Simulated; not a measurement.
**Sc on Ag(100): change of the work function**

How does Sc on the top site change the work function of Ag(100) as the layer fills?

Program: an electronic-structure code. Level of theory: plane-wave DFT, LDA, built-in PAW. Results are calculated unless marked as measured.

Most raw output is cut from this account.

### Step 1. Set-up

The cell holds 4 atoms: 4 Ag. Cell: a = 2.892 Å, b = 2.892 Å, c = 24.135 Å, α = 90.0°, β = 90.0°, γ = 90.0°. Vacuum lies along c.

Structure file:

```cif
data_structure
_symmetry_space_group_name_H-M 'P 1'
_symmetry_Int_Tables_number 1
_cell_length_a 2.8921
_cell_length_b 2.8921
_cell_length_c 24.1350
_cell_angle_alpha 90.000
_cell_angle_beta 90.000
_cell_angle_gamma 90.000
_cell_volume 201.87
loop_
_atom_site_label
_atom_site_type_symbol
_atom_site_fract_x
_atom_site_fract_y
_atom_site_fract_z
_atom_site_occupancy
Ag1 Ag 0.50000 0.50000 0.37290 1
Ag2 Ag 0.00000 0.00000 0.45763 1
Ag3 Ag 0.50000 0.50000 0.54237 1
Ag4 Ag 0.00000 0.00000 0.62710 1
```

### Step 2. The clean slab

The bare slab comes first, as the zero from which every change is counted. The two lowest layers are held at bulk places and the upper ones relax. The dipole correction removes the false field that a one-sided slab makes across the periodic vacuum, so each face gets a flat vacuum level of its own.

Input file input.yaml:

```yaml
crystal:
  lattice:
    - [2.8920667351, 0.0, 0.0]
    - [0.0, 2.8920667351, 0.0]
    - [0.0, 0.0, 24.135]
  atoms:
    - { symbol: Ag, position: [0.5, 0.5, 0.3729024239] }
    - { symbol: Ag, position: [0.0, 0.0, 0.4576341413] }
    - { symbol: Ag, position: [0.5, 0.5, 0.5423658587] }
    - { symbol: Ag, position: [0.0, 0.0, 0.6270975761] }
kpoints:
  mp_grid: { grid: [10, 10, 1] }
hamiltonian:
  xc: lda
scf:
  occupations: { method: fermi_dirac, width: 0.1 }
  convergence: { dr2_threshold: 1.0e-08 }
efield:
  axis: 3
  dipole_correction: true
  ramp_position: 0.97
  ramp_width: 0.06
relax:
  f_tol: 0.02
  max_steps: 60
  constraints: [{ sites: [0, 1] }]
output:
  write_potential: true
  write_density: true
  volumetric_format: npy
```

The run is started by

```console
dft run input.yaml --threads 4 --pin off --max-ram 12288MiB --backend cpu --events-out ev --progress --plain --runs-dir out
```

Run time: 14 s. Hardware: 4 threads of Arm Neoverse V2, shared host; peak memory 0.52 GiB; 54 s of CPU time.

The steps of the relaxation:

```csv
step,energy less that of the first step (eV),largest force component (eV/Å)
1,0.0000,0.5228
2,-0.0610,0.1205
3,-0.0662,0.0358
4,-0.0664,0.0034
```

Forces are held to the 8 operations that the run works with; a distortion that breaks them can't arise in this run.

The atoms that moved most (Å):

```csv
atom,dx,dy,dz,length
Ag4,0.000,0.000,-0.264,0.264
Ag3,0.000,0.000,-0.107,0.107
```

The relaxed structure:

```xyz
4
Lattice="2.8921 0.0000 0.0000 0.0000 2.8921 0.0000 0.0000 0.0000 24.1350" Properties=species:S:1:pos:R:3
Ag    1.4460    1.4460    9.0000
Ag    0.0000    0.0000   11.0450
Ag    1.4460    1.4460   12.9827
Ag    0.0000    0.0000   14.8708
```

This step gave:

* energy at zero smearing: -29831.1825 eV
* work function, upper face: 4.570 eV
* work function, lower face: 4.606 eV
* dipole along the normal: 0.001640 e·Å
* step between the vacuum levels: -0.03550 eV

Running mean over 2.045 Å of the planar mean; the ramp of the sawtooth is left out. Table of electron's electrostatic potential energy less the Fermi level by z:

```
z (Å)  electron's electrostatic potential energy less the Fermi level (eV)
  3.0                                                                 4.61
  3.5                                                                 4.61
  4.0                                                                 4.61
  4.5                                                                 4.61
  5.0                                                                 4.60
  5.5                                                                 4.59
  6.0                                                                 4.56
  6.5                                                                 4.45
  7.0                                                                 4.02
  7.5                                                                 2.32
  8.0                                                               -0.927
  8.5                                                                -4.03
  9.0                                                                -5.40
  9.5                                                                -5.67
 10.0                                                                -5.74
 10.5                                                                -5.81
 11.0                                                                -5.96
 11.5                                                                -6.36
 12.0                                                                -6.61
 12.5                                                                -6.45
 13.0                                                                -6.28
 13.5                                                                -6.70
 14.0                                                                -6.87
 14.5                                                                -6.37
 15.0                                                                -5.43
 15.5                                                                -3.43
 16.0                                                              -0.0625
 16.5                                                                 2.90
 17.0                                                                 4.16
 17.5                                                                 4.46
 18.0                                                                 4.54
 18.5                                                                 4.56
 19.0                                                                 4.57
 19.5                                                                 4.57
 20.0                                                                 4.57
 20.5                                                                 4.57
 21.0                                                                 4.57
```

The relaxation took 4 steps and lowered the energy by 0.066 eV; the largest force on the free atoms ends at 0.0034 eV/Å.

The work function of the upper face is 4.57 eV.

### Step 3. The covered slab, coverage 0.25 ML

System of this step: Sc/Ag(100). The cell holds 17 atoms: 16 Ag and 1 Sc. Its edges and angles: a = 5.784 Å, b = 5.784 Å, c = 27.178 Å, α = 90.0°, β = 90.0°, γ = 90.0°. Vacuum lies along c.

The clean slab as it ended is repeated in the plane and the adsorbate is set on one face; the cell's size fixes the coverage, and the k-mesh shrinks with it to keep the sampling density about even. Adsorbate and upper layers relax, since the dipole depends on the height.

Input file input.yaml:

```yaml
crystal:
  lattice:
    - [5.7841334702, 0.0, 0.0]
    - [0.0, 5.7841334702, 0.0]
    - [0.0, 0.0, 27.1783312559]
  atoms:
    - { symbol: Ag, position: [0.25, 0.25, 0.3311461589] }
    - { symbol: Ag, position: [0.0, 0.0, 0.406389925] }
    - { symbol: Ag, position: [0.25, 0.25, 0.4776851734] }
    - { symbol: Ag, position: [0.0, 0.0, 0.5471576277] }
    - { symbol: Ag, position: [0.25, 0.75, 0.3311461589] }
    - { symbol: Ag, position: [0.0, 0.5, 0.406389925] }
    - { symbol: Ag, position: [0.25, 0.75, 0.4776851734] }
    - { symbol: Ag, position: [0.0, 0.5, 0.5471576277] }
    - { symbol: Ag, position: [0.75, 0.25, 0.3311461589] }
    - { symbol: Ag, position: [0.5, 0.0, 0.406389925] }
    - { symbol: Ag, position: [0.75, 0.25, 0.4776851734] }
    - { symbol: Ag, position: [0.5, 0.0, 0.5471576277] }
    - { symbol: Ag, position: [0.75, 0.75, 0.3311461589] }
    - { symbol: Ag, position: [0.5, 0.5, 0.406389925] }
    - { symbol: Ag, position: [0.75, 0.75, 0.4776851734] }
    - { symbol: Ag, position: [0.5, 0.5, 0.5471576277] }
    - { symbol: Sc, position: [0.0, 0.0, 0.6688538411] }
kpoints:
  mp_grid: { grid: [5, 5, 1] }
hamiltonian:
  xc: lda
scf:
  occupations: { method: fermi_dirac, width: 0.1 }
  convergence: { dr2_threshold: 1.0e-08 }
efield:
  axis: 3
  dipole_correction: true
  ramp_position: 0.97
  ramp_width: 0.06
relax:
  f_tol: 0.02
  max_steps: 60
  constraints: [{ sites: [0, 1, 4, 5, 8, 9, 12, 13] }]
output:
  bader: true
  dos: { projected: true, e_range: [-8, 4] }
  write_potential: true
  write_density: true
  volumetric_format: npy
  elf: true
```

It took 4.7 min on 4 threads; peak memory 3.7 GiB; 19 min of CPU time.

Relaxation path:

```csv
step,energy less that of the first step (eV),largest force component (eV/Å)
1,0.0000,1.3135
2,-0.2666,1.4893
3,-0.5530,1.5990
4,-0.9134,1.4557
5,-1.1615,0.7830
6,-1.3041,0.6185
7,-1.4219,0.1668
8,-1.4410,0.1502
9,-1.4424,0.0149
```

The run keeps the 8 symmetry operations that it works with, so distortions that break them were not tested.

The atoms that moved most (Å):

```csv
atom,dx,dy,dz,length
Sc17,0.000,0.000,-1.298,1.298
Ag4,0.000,0.000,-0.364,0.364
Ag12,0.000,0.000,0.225,0.225
Ag8,0.000,0.000,0.225,0.225
Ag16,0.000,0.000,0.173,0.173
Ag3,0.061,0.061,-0.003,0.086
Ag7,0.061,-0.061,-0.003,0.086
Ag11,-0.061,0.061,-0.003,0.086
```

The relaxed structure:

```xyz
17
Lattice="5.7841 0.0000 0.0000 0.0000 5.7841 0.0000 0.0000 0.0000 27.1783" Properties=species:S:1:pos:R:3
Ag    1.4460    1.4460    9.0000
Ag    0.0000    0.0000   11.0450
Ag    1.5066    1.5066   12.9797
Ag    0.0000    0.0000   14.5066
Ag    1.4460    4.3381    9.0000
Ag    0.0000    2.8921   11.0450
Ag    1.5066    4.2775   12.9797
Ag    0.0000    2.8921   15.0954
Ag    4.3381    1.4460    9.0000
Ag    2.8921    0.0000   11.0450
Ag    4.2775    1.5066   12.9797
Ag    2.8921    0.0000   15.0954
Ag    4.3381    4.3381    9.0000
Ag    2.8921    2.8921   11.0450
Ag    4.2775    4.2775   12.9797
Ag    2.8921    2.8921   15.0441
Sc    0.0000    0.0000   16.8804
```

This step gave:

```
energy at zero smearing        : -121411.7612 eV
work function, upper face      : 2.957 eV
work function, lower face      : 4.680 eV
dipole along the normal        : 0.3185 e·Å
step between the vacuum levels : -1.723 eV
```

Running mean over 2.045 Å of the planar mean; the ramp of the sawtooth is left out. Electron's electrostatic potential energy less the Fermi level against z:

z (Å), electron's electrostatic potential energy less the Fermi level (eV) and a bar from the least value:
```
      3.5       4.68 ##############################
      4.0       4.68 ##############################
      4.5       4.68 ##############################
      5.0       4.68 ##############################
      5.5       4.67 ##############################
      6.0       4.64 ##############################
      6.5       4.52 ##############################
      7.0       4.08 ############################
      7.5       2.40 ########################
      8.0      -0.87 ###############
      8.5      -3.98 #######
      9.0      -5.36 ###
      9.5      -5.63 ###
     10.0      -5.70 ##
     10.5      -5.77 ##
     11.0      -5.92 ##
     11.5      -6.32 #
     12.0      -6.57 
     12.5      -6.43 
     13.0      -6.32 #
     13.5      -6.47 
     14.0      -6.32 #
     14.5      -5.88 ##
     15.0      -5.41 ###
     15.5      -4.46 ######
     16.0      -2.76 ##########
     16.5      -0.97 ###############
     17.0       0.02 ##################
     17.5       0.55 ###################
     18.0       1.46 #####################
     18.5       2.29 ########################
     19.0       2.69 #########################
     19.5       2.85 #########################
     20.0       2.91 #########################
     20.5       2.94 #########################
     21.0       2.95 #########################
     21.5       2.95 #########################
     22.0       2.96 #########################
     22.5       2.96 #########################
     23.0       2.96 #########################
     23.5       2.96 #########################
     24.0       2.96 #########################
```

The density of states has structure finer than the step of the table below, so its rows give means over 0.25 eV, whole bins alone (the curve runs from -8 to 1.98 eV). Peaks (eV: height): -5.020: 73.6, -4.630: 95.7, -4.150: 112, -3.760: 74.8, -3.550: 80.8, -3.250: 76.6, -2.950: 82.7.

The density of states by energy, zero at the Fermi level; means over each step:

| energy (eV) | density of states (states/eV a cell) |
| --- | --- |
| -7.75 | 0.00667 |
| -7.50 | 1.09 |
| -7.25 | 1.50 |
| -7.00 | 2.41 |
| -6.75 | 2.83 |
| -6.50 | 16.6 |
| -6.25 | 27.3 |
| -6.00 | 32.0 |
| -5.75 | 37.7 |
| -5.50 | 33.1 |
| -5.25 | 33.4 |
| -5.00 | 32.8 |
| -4.75 | 51.8 |
| -4.50 | 49.3 |
| -4.25 | 50.9 |
| -4.00 | 48.7 |
| -3.75 | 49.5 |
| -3.50 | 53.0 |
| -3.25 | 61.6 |
| -3.00 | 53.7 |
| -2.75 | 16.0 |
| -2.50 | 7.46 |
| -2.25 | 3.42 |
| -2.00 | 3.35 |
| -1.75 | 5.53 |
| -1.50 | 3.34 |
| -1.25 | 3.84 |
| -1.00 | 5.00 |
| -0.75 | 6.33 |
| -0.50 | 6.23 |
| -0.25 | 6.77 |
| 0.00 | 9.51 |
| 0.25 | 6.69 |
| 0.50 | 19.5 |
| 0.75 | 16.1 |
| 1.00 | 11.7 |
| 1.25 | 6.60 |
| 1.50 | 5.91 |
| 1.75 | 9.65 |

Projected DOS per atom over height of the atomic layer and energy from the Fermi level. Layers: Ag4 Ag4 Ag4 Ag Ag3 Sc from below.

Ten even steps from '_' (0.0 states/eV) to '@' (8.8 states/eV), each cell a mean:
```
____________
__________..
__________##
__________@@
__________--
__________..
____________
____________
____________
____________
::::..__..__
++----..==__
++::::..++__
==::::..++__
------::--__
::::::..::__
::--::--..__
__----++..__
__..::**____
____________
____________
____________
```
Columns: height of the atomic layer (Å) from 9 to 16.9 (not evenly spaced); rows upwards: energy from the Fermi level (eV) from -7.96 to 1.95.

Electrostatic potential energy in the ca plane at fractional y = 0.000, with atoms of Ag and Sc within 0.2 Å of it. With pseudopotentials it is smooth inside the atoms' cores, unlike the true potential.

Ten even steps from '0' (-39 eV) to '9' (7 eV), each cell a mean:
```
99999972002699984000375100168999999999999999
99999985335899996424687522578999999999999999
99999998778999999878998877789999999999999999
99999999999999999999999998999999999999999999
99999998778999999987789999999999999999999999
99999985335899999853358999999999999999999999
99999972002699999730026999999999999999999999
99999962001599999620015999999999999999999999
99999973113799999741137999999999999999999999
99999997557899999975578999999999999999999999
99999999889999999999999999999999999999999999
99999999889999999989999888889999999999999999
99999997557899998656888655688999999999999999
99999973113699985212576300368999999999999999
99999962001599973000365000158999999999999999
```
Columns run along c (16.0 Å, from fractional 0.29 to 0.88 of the cell; values clipped at the 3rd and 97th percentile), rows up along a (5.8 Å). Atoms in or near the plane, at fractional coordinates: Ag at (0.41, 0.00), Ag at (0.53, 0.00), Ag at (0.41, 0.50), Ag at (0.56, 0.50), Sc at (0.62, 0.00).

Valence density in the ca plane at fractional y = 0.000, with atoms of Ag and Sc within 0.2 Å of it. It is the smooth field of the valence electrons, not physical close to the nuclei.

Ten steps, logarithmic in the rise over the least value, from '0' (0 e/Å³) to '9' (19 e/Å³), each cell a mean:
```
00000136997411125898533677520000000000000000
00011124665211113565322355310000000000000000
00111112222111111232111111100000000000000000
00111111111111111111111000000000000000000000
00111112232111111122221000000000000000000000
00011124665211111246652100000000000000000000
00000137997411001369974100000000000000000000
00000137998411001379984100000000000000000000
00001125886311011258863100000000000000000000
00111113443211111134431100000000000000000000
00111111111111111111111000000000000000000000
00111111121111111121111111000000000000000000
00111113443211112444211233200000000000000000
00001125886311124787422566420000000000000000
00000137998411126899633677630000000000000000
```
Columns run along c (16.0 Å, from fractional 0.29 to 0.88 of the cell), rows up along a (5.8 Å). Atoms in or near the plane, at fractional coordinates: Ag at (0.41, 0.00), Ag at (0.53, 0.00), Ag at (0.41, 0.50), Ag at (0.56, 0.50), Sc at (0.62, 0.00).

ELF in the ca plane at fractional y = 0.000, with atoms of Ag and Sc within 0.2 Å of it. It is the smooth field of the valence electrons, not physical close to the nuclei.

Values, 8 rows by 16 columns, each cell a mean:
```
0.14 0.17 0.32 0.56 0.21 0.20 0.54 0.37 0.45 0.57 0.15 0.35 0.17 0.02 0.00 0.00
0.16 0.18 0.19 0.21 0.18 0.19 0.23 0.25 0.22 0.17 0.17 0.25 0.08 0.01 0.00 0.00
0.15 0.17 0.20 0.27 0.18 0.17 0.21 0.29 0.28 0.33 0.26 0.11 0.02 0.00 0.00 0.00
0.13 0.16 0.37 0.65 0.23 0.15 0.37 0.65 0.27 0.31 0.20 0.05 0.01 0.00 0.00 0.00
0.13 0.17 0.32 0.56 0.21 0.15 0.32 0.56 0.26 0.33 0.22 0.06 0.01 0.00 0.00 0.00
0.16 0.17 0.18 0.21 0.18 0.17 0.19 0.23 0.27 0.27 0.26 0.15 0.03 0.00 0.00 0.00
0.15 0.18 0.20 0.28 0.18 0.19 0.28 0.27 0.25 0.28 0.15 0.28 0.11 0.01 0.00 0.00
0.14 0.17 0.37 0.65 0.23 0.20 0.64 0.41 0.46 0.55 0.17 0.36 0.18 0.02 0.00 0.00
```
Columns run along c (16.0 Å, from fractional 0.29 to 0.88 of the cell), rows up along a (5.8 Å). Atoms in or near the plane, at fractional coordinates: Ag at (0.41, 0.00), Ag at (0.53, 0.00), Ag at (0.41, 0.50), Ag at (0.56, 0.50), Sc at (0.62, 0.00).

The relaxation took 9 steps and lowered the energy by 1.4 eV; the largest force on the free atoms ends at 0.015 eV/Å.

By hand: a sheet of dipoles makes a step −p/(ε₀A) in the electron's potential. With e/ε₀ = 180.95 V·Å, p = 0.3185 e·Å and A = 33.46 Å², that is −180.95 × (0.3185) / 33.46 = -1.723 eV, and the two vacuum levels of the run differ by -1.723 eV.

The covered face has 2.96 eV, -1.61 eV against the clean one; the bare back face has moved by +0.07 eV, a measure of how thin the slab is.

(Continued in part 2 of 3.)

[Logs are printed without paths, hosts, clocks, repeated set-up lines and the standing remarks that a program may print on its own settings, such as how far it seeks lower states.]

[Hosts, paths, dates, database ids (printed as entryN), source tags and the programs' standing remarks are cut or masked in the printed files.]

[Maps of the electrostatic potential energy from the program leave out the sawtooth potential of an applied field or a dipole correction, so their vacuum need not be flat; planar profiles and work functions include it.]

[The density of states shown here was stored with 400 of the rows of the run's finer table, so its peaks can read low, often by over a quarter, or be missed, and its means over a window can be off by a tenth or more.]
